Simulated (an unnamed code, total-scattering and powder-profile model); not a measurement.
## What does this PDF say?

The sample is crystalline CoAgS2. G(r) = 4πr[ρ(r) − ρ₀] is calculated in real space: each pair gives a Gaussian of variance (Ui + Uj)(1 − δ₂/r² + Qbroad²r²) and weight bi bj/⟨b⟩², damped by exp(−(Qdamp r)²/2) and cut at Qmax. Settings: X-ray weights (bi = Z), Uiso Ag 0.006, Co 0.0069, S 0.01 Å², Qmax 20 Å⁻¹, Qdamp 0.02 Å⁻¹, Qbroad 0 Å⁻¹, δ₂ 0 Å², r up to 10.0 Å.

```tsv
r (Å)	G (Å⁻²)
0.90	-0.63
1.00	-0.76
1.20	-0.84
1.30	-0.97
1.40	-1.00
1.60	-1.19
1.70	-1.22
1.80	-1.25
2.00	-1.06
2.10	-0.13
2.20	1.05
2.40	1.06
2.50	-0.39
2.60	-1.37
2.70	-1.71
2.90	-1.66
3.00	-1.50
3.10	-1.50
3.30	3.87
3.40	4.81
3.50	1.66
3.70	-2.42
3.80	-1.88
3.90	0.90
4.10	7.03
4.20	3.94
4.30	-0.18
4.50	-2.75
4.60	-3.00
4.70	-3.15
4.90	-2.47
5.00	-1.37
5.10	0.49
5.30	1.99
5.40	-0.46
5.50	-2.67
5.60	-2.84
5.80	0.67
5.90	0.87
6.00	-0.04
6.20	5.03
6.30	5.42
6.40	1.19
6.60	-2.54
6.70	-0.94
6.80	-0.01
7.00	1.12
7.10	1.87
7.20	1.61
7.40	-1.62
7.50	-3.39
7.60	-4.05
7.80	1.93
7.90	2.93
8.00	0.66
8.20	-3.18
8.30	-3.01
8.40	-1.27
8.50	0.37
8.70	1.05
8.80	2.23
8.90	2.40
9.10	4.17
9.20	5.29
9.30	2.20
9.50	-4.44
9.60	-2.54
9.70	-0.61
9.90	-0.17
10.00	-0.08
```

Q: Which pairs make the first peaks, at what distances and how many?

| maximum (Å) | G (Å⁻²) | heaviest pairs near it |
| --- | --- | --- |
| 2.30 | 1.7 | Co–S 2.253 Å, 6 per Co on average; Ag–S 2.405 Å, 2 per Ag on average |
| 3.37 | 5.0 | Ag–Ag 3.373 Å, 6 per Ag on average; Co–Co 3.373 Å, 6 per Co on average; S–S 3.373 Å, 6 per S on average |
| 4.08 | 7.1 | Ag–S 4.143 Å, 12 per Ag on average; Ag–Co 4.039 Å, 6 per Ag on average; Co–S 4.057 Å, 6 per Co on average |

Weights bi bj/⟨b⟩² an atom pair: Ag–Ag 3.15, Ag–Co 1.81, Ag–S 1.07, Co–Co 1.04, Co–S 0.62, S–S 0.36.

Further pairs under 3.3 Å, not among the heaviest above: S–S 2.988 Å, 3 per S.

Below the shortest distance G follows −4πρ₀r with ρ₀ = 0.0574 Å⁻³, a slope of -0.721 Å⁻³. The cut at Qmax adds ripples of period 2π/Qmax = 0.31 Å.

The structure:

Space group P6_3/mmc (no. 194), a = 3.3735 Å, c = 14.1525 Å.

```
site  atom    x    y       z
  2c    Ag  1/3  2/3     1/4
  2a    Co    0    0       0
  4f     S  1/3  2/3  0.0801
```

The structure is made up (other elements in a known structure type) and was relaxed with DFT (PBE) in that symmetry; it need not be stable.

The run (unnamed code, cell relaxation, PBE, spin-polarised, CoAgS2, 8 atoms, k-mesh 9×9×2, cutoff 420 eV) took 19 s on 4 threads of AMD EPYC 9B45 (Zen 5), shared host.

[Logs are printed without paths, hosts, clocks, repeated set-up lines and the standing remarks that a program may print on its own settings, such as how far it seeks lower states.]

[A formula made up here can match a known compound.]
